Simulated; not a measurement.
Computed results, one entry a study.

## Surface bands of W(111), 13 layers

The cell holds 13 atoms: 13 W. Cell: a = 4.469 Å, b = 4.469 Å, c = 28.947 Å, α = 90.0°, β = 90.0°, γ = 60.0°. Vacuum lies along c.

* method: plane-wave DFT, LDA, built-in PAW (and 1 further level or step)
* program: unnamed code
* settings of one run: cutoff 420 eV, 12×12×1 k-mesh, Fermi-Dirac occupations, smearing width 0.05 eV, surface W(111), 13 layers, PAW set soft 2
* cost: 5 runs, 62 min in all on 4 threads of Arm Neoverse V1, shared host (the runs of this entry)
* notes: The program’s warnings: xc potential rough in thin density. The slab has an inversion centre, so with spin-orbit coupling every level stays doubly degenerate, and a Rashba splitting of one face can’t be read off as a split pair. The in-plane lattice is held at a typed value, so part of the relaxation answers the strain against the functional’s own lattice constant. Image-potential states are missing at this level, since the potential falls off too fast in the vacuum.
* work function: 4.41 eV
* surface-weighted level nearest the Fermi level at the zone centre: -0.984 eV
* surface-weighted level nearest the Fermi level at M: -1.80 eV

8 levels at the symmetry points, from 3 eV under the Fermi level to 2.0 eV over it, pass the bound for weight on the outer layers; the nearest lies at -0.98 eV at Γ. Levels are listed where the outer two layers of both faces together hold 0.3 more of the projected weight than an even spread would give them (0.9 at most); these levels are without spin-orbit coupling; free-electron-like surface states are only partly caught by such projections, and levels that are merely confined by the slab can pass too.

[Hosts, paths, dates, database ids (printed as entryN), source tags and the programs' standing remarks are cut or masked in the printed files.]

[Maps of the electrostatic potential energy from the program leave out the sawtooth potential of an applied field or a dipole correction, so their vacuum need not be flat; planar profiles and work functions include it.]
